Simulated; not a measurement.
## Cost against accuracy in the optics of Te2Pt (model structure)

How far do the settings move the optical read-outs of Te2Pt (model structure)? The cell was made here by substitution or stacking, whether or not such a phase is known.

Main program and level: unnamed code; DFT, PBE, plane-wave PAW, default files, scalar-relativistic, independent-particle optical response without local fields.

Report form: the programs' logs are mostly left out.

## Step 1: The structure

The cell holds 6 atoms: 2 Pt and 4 Te. Cell: a = 4.010 Å, b = 4.010 Å, c = 40.402 Å, α = 90.0°, β = 90.0°, γ = 120.0°. A layer of Te2Pt put 3.1 Å above a layer of Te2Pt on their mean lattice constant, shifted by (0.333, 0.667). Vacuum lies along c. The height across the vacuum is the one that the program set for its solve, not the one typed.

## Step 2: Relaxation

Spectra hang on bond lengths, so the cell is first brought to its minimum.

This step: DFT, PBE, plane-wave PAW, default files, scalar-relativistic, relaxation.

input.yaml

```yaml
crystal:
  lattice:
    - [4.01, 0.0, 0.0]
    - [-2.005, 3.47276187, 0.0]
    - [0.0, 0.0, 24.30099964]
  atoms:
    - { symbol: Pt, position: [0.33333333, 0.66666667, 0.38271059] }
    - { symbol: Pt, position: [0.66666666, 0.33333334, 0.61728941] }
    - { symbol: Te, position: [0.0, 0.0, 0.43621662] }
    - { symbol: Te, position: [0.66666667, 0.33333333, 0.32920456] }
    - { symbol: Te, position: [0.33333333, 0.66666667, 0.67079544] }
    - { symbol: Te, position: [0.0, 0.0, 0.56378338] }
  periodic: [true, true, false]
kpoints:
  mp_grid: { grid: [8, 8, 1] }
scf:
  occupations: { method: fermi_dirac, width: 0.05 }
hamiltonian:
  xc: pbe
  pseudopotentials: { kind: paw }
  dispersion: d3bj
output:
  forces: true
  stress: true
relax:
  f_tol: 0.02
  max_steps: 50
  cell: {}
```

Run with:

```bash
dft run input.yaml --threads 4 --pin off --max-ram 8192MiB --backend cpu --events-out ev --progress --plain --runs-dir out
```

Elapsed: 18 s, on 4 threads of AMD EPYC 9R45, shared host; peak memory 1.3 GiB; 69 s of CPU time.

With the open boundary the program solves in a cell lengthened to 40.4 Å along the normal; volumes below are of that cell.

The steps of the relaxation:

```csv
step,energy less that of the first step (eV),largest force component (eV/Å),volume (Å³)
1,0.0000,1.0912,562.63
2,-0.0373,0.9605,571.28
3,-0.2168,0.1259,566.21
4,-0.2301,0.0518,564.59
5,-0.2461,0.1057,559.54
6,-0.2514,0.0515,555.79
7,-0.2523,0.0097,554.19
8*,-0.2517,0.0097,554.19
```

Relaxation steps marked * repeat the geometry before them on a plane-wave basis chosen anew for their cell, so energy and pressure can jump there.

The run keeps the 12 symmetry operations that it works with, so distortions that break them were not tested.

```csv
cell as run,before,after,change
a (Å),4.010,3.980,-0.8 %
b (Å),4.010,3.980,-0.8 %
```

The atoms that moved most (Å, along periodic axes as changes of fractional coordinates times the final cell, across vacuum about the mean position):

```csv
atom,dx,dy,dz,length
Te5,0.000,0.000,0.535,0.535
Te4,0.000,0.000,-0.535,0.535
Pt1,0.000,0.000,-0.431,0.431
Pt2,0.000,0.000,0.431,0.431
Te3,0.000,0.000,-0.329,0.329
Te6,0.000,0.000,0.329,0.329
```

The relaxed structure:

```xyz
6
Lattice="3.9798 0.0000 0.0000 -1.9899 3.4466 0.0000 0.0000 0.0000 40.4020" Properties=species:S:1:pos:R:3
Pt    0.0000    2.2977    8.8694
Pt    1.9899    1.1489   15.4316
Te    0.0000    0.0000   10.2714
Te    1.9899    1.1489    7.4652
Te    0.0000    2.2977   16.8358
Te    0.0000    0.0000   14.0296
```

The relaxation ends with a largest force component of 0.0097 eV/Å.

## Step 3: Spectrum

The spectrum is a sum over vertical transitions between filled and empty bands at the fixed density, so many empty bands are needed.

This step: DFT, PBE, plane-wave PAW, default files, scalar-relativistic, independent-particle optical response without local fields.

input.yaml

```yaml
crystal:
  lattice:
    - [3.9798063199, 0.0, 0.0]
    - [-1.9899031599, 3.4466133752, 0.0]
    - [0.0, 0.0, 24.37]
  atoms:
    - { symbol: Pt, position: [0.3333333333, 0.6666666667, 0.3653626999] }
    - { symbol: Pt, position: [0.6666666667, 0.3333333333, 0.6346373001] }
    - { symbol: Te, position: [0.0, 0.0, 0.422893973] }
    - { symbol: Te, position: [0.6666666667, 0.3333333333, 0.3077427638] }
    - { symbol: Te, position: [0.3333333333, 0.6666666667, 0.6922572362] }
    - { symbol: Te, position: [0.0, 0.0, 0.577106027] }
kpoints:
  mp_grid: { grid: [8, 8, 1] }
scf:
  occupations: { method: gaussian, width: 0.02 }
hamiltonian:
  xc: pbe
  pseudopotentials: { kind: paw }
output:
  optics:
    e_range: [0, 20]
    de: 0.05
    sigma: 0.1
    nscf_kmesh: { grid: [12, 12, 1] }
    bands: { spectra_wanted_up_to: 20 }
```

Run time: 50 s. Hardware: 4 threads; peak memory 1.9 GiB; 3 min of CPU time.

Numbers from this step:

| Property | Result |
| --- | --- |
| static polarisability along x | 28.80 Å |
| onset (0.5 % absorbance, or the direct gap if higher) | 0.6087 eV |
| strongest absorbance peak | 4.979 eV |
| peak absorbance | 28.33 % |
| least direct gap on the mesh | 0.6087 eV |
| bands summed | 178 |
| spectra valid up to | 27.96 eV |
| program's estimate of the k-sum error in Im epsilon | 0.05 % |
| electrons in the f-sum | 68.06 |

Absorbance of the free sheet, E ∥ x or y against photon energy; read off at these points:

photon energy (eV), absorbance of the free sheet, E ∥ x or y (%) and a bar:
```
      0.0        0.0 
      1.0       16.4 #################
      1.6       23.9 #########################
      2.0       19.1 ####################
      2.4       22.7 ########################
      3.0       17.6 ###################
      4.0       10.6 ###########
      5.0       28.3 ##############################
      6.0       20.2 #####################
      7.0       11.7 ############
      8.0       11.4 ############
      9.0       13.1 ##############
      9.6       19.2 ####################
     10.0       18.0 ###################
     11.0       16.7 ##################
     12.0       12.9 ##############
     13.0       11.9 #############
     14.0        8.5 #########
     15.0        8.7 #########
     16.0        6.5 #######
     17.0        6.1 ######
     18.0        5.3 ######
     19.0        5.3 ######
     20.0        5.6 ######
```

The most distinct maxima of the absorbance of the free sheet, E ∥ x or y lie at 1.65, 2.45, 5.00 and 9.60 eV, the highest at 5 eV. 

## Step 4: Spin-orbit coupling

Spin-orbit coupling splits p, d and f bands, most on heavy atoms, and doubles the states to solve for.

This step: DFT, PBE, plane-wave PAW, default files, with spin-orbit coupling, independent-particle optical response without local fields.

input.yaml: that of step 3 with these lines changed.

```diff
@@ -18,3 +18,6 @@
   xc: pbe
-  pseudopotentials: { kind: paw }
+  pseudopotentials: { kind: paw_fr }
+magnetization:
+  noncollinear: true
+  spin_orbit: true
 output:
```

It took 13 min on 4 threads; peak memory 6.2 GiB; 41 min of CPU time.

Numbers from this step:

| Property | Result |
| --- | --- |
| static polarisability along x | 30.98 Å |
| onset (0.5 % absorbance, or the direct gap if higher) | 0.5174 eV |
| strongest absorbance peak | 5.448 eV |
| peak absorbance | 26.16 % |
| least direct gap on the mesh | 0.5174 eV |
| bands summed | 360 |
| spectra valid up to | 28.23 eV |
| electrons in the f-sum | 68.73 |

The absorbance of the free sheet has structure finer than the step of the table below, so its rows give means over 0.5 eV, whole bins alone (the curve runs from 0 to 20 eV). Peaks (eV: height): base run 1.65: 24.0, 2.45: 23.0, 5.00: 28.3, 9.60: 19.2; spin-orbit coupling 1.60: 21.6, 2.65: 21.6, 4.65: 25.8, 5.45: 26.2, 9.55: 18.3.

The runs together. Table of absorbance of the free sheet by photon energy; means over each step:

```csv
photon energy (eV),base run (%),spin-orbit coupling (%)
0.5,1.59,2.59
1.0,13.6,14.6
1.5,21.5,19.8
2.0,21.0,18.9
2.5,21.7,20.4
3.0,17.9,18.3
3.5,14.5,16.0
4.0,10.9,14.8
4.5,19.3,22.3
5.0,27.2,23.4
5.5,26.3,24.3
6.0,20.5,21.1
6.5,15.9,16.4
7.0,11.8,12.8
7.5,10.8,12.1
8.0,11.6,12.6
8.5,13.8,13.8
9.0,13.4,13.8
9.5,17.6,17.6
10.0,17.7,16.3
10.5,16.6,15.9
11.0,16.7,15.8
11.5,14.5,14.6
12.0,13.0,13.3
12.5,11.7,12.2
13.0,11.6,11.7
13.5,10.2,10.0
14.0,8.48,8.88
14.5,8.14,8.44
15.0,8.40,8.28
15.5,7.84,7.46
16.0,6.65,7.01
16.5,6.47,6.44
17.0,6.18,6.30
17.5,5.74,5.82
18.0,5.37,5.43
18.5,5.03,5.25
19.0,5.35,5.30
19.5,5.61,5.56
```

The static polarisability goes from 28.8 to 31.0 Å, the least direct gap goes from 0.609 to 0.517 eV, the onset goes from 0.609 to 0.517 eV and the strongest peak goes from 4.98 to 5.45 eV, at 16 times the base run's time.

## Step 5: Results

```json
{
  "static polarisability along x": "28.8 Å",
  "onset (0.5 % absorbance, or the direct gap if higher)": "0.609 eV",
  "strongest absorbance peak": "4.98 eV",
  "peak absorbance": "28.3 %"
}
```

In words: The static polarisability moves in “spin-orbit coupling” (+8 %). Lines 0.1 eV wide carry a tail of absorption under the direct gap, past the threshold already at 0.42 eV. Excitons and phonon-assisted transitions are missing, and so are local fields; PBE gaps are as a rule too small, which pulls the onset down and the polarisability up. In the base run ε includes the program's bounded estimate of what the bands above those summed add. Spin-orbit coupling is left out of the base run although heavy atoms are present. In the base run the cell is 24.4 Å high, and the in-plane polarisability is (ε − 1) times that height over 4π; a run in another cell uses its own height.

[Logs are printed without paths, hosts, clocks, repeated set-up lines and the standing remarks that a program may print on its own settings, such as how far it seeks lower states.]

[Hosts, paths, dates, database ids (printed as entryN), source tags and the programs' standing remarks are cut or masked in the printed files.]
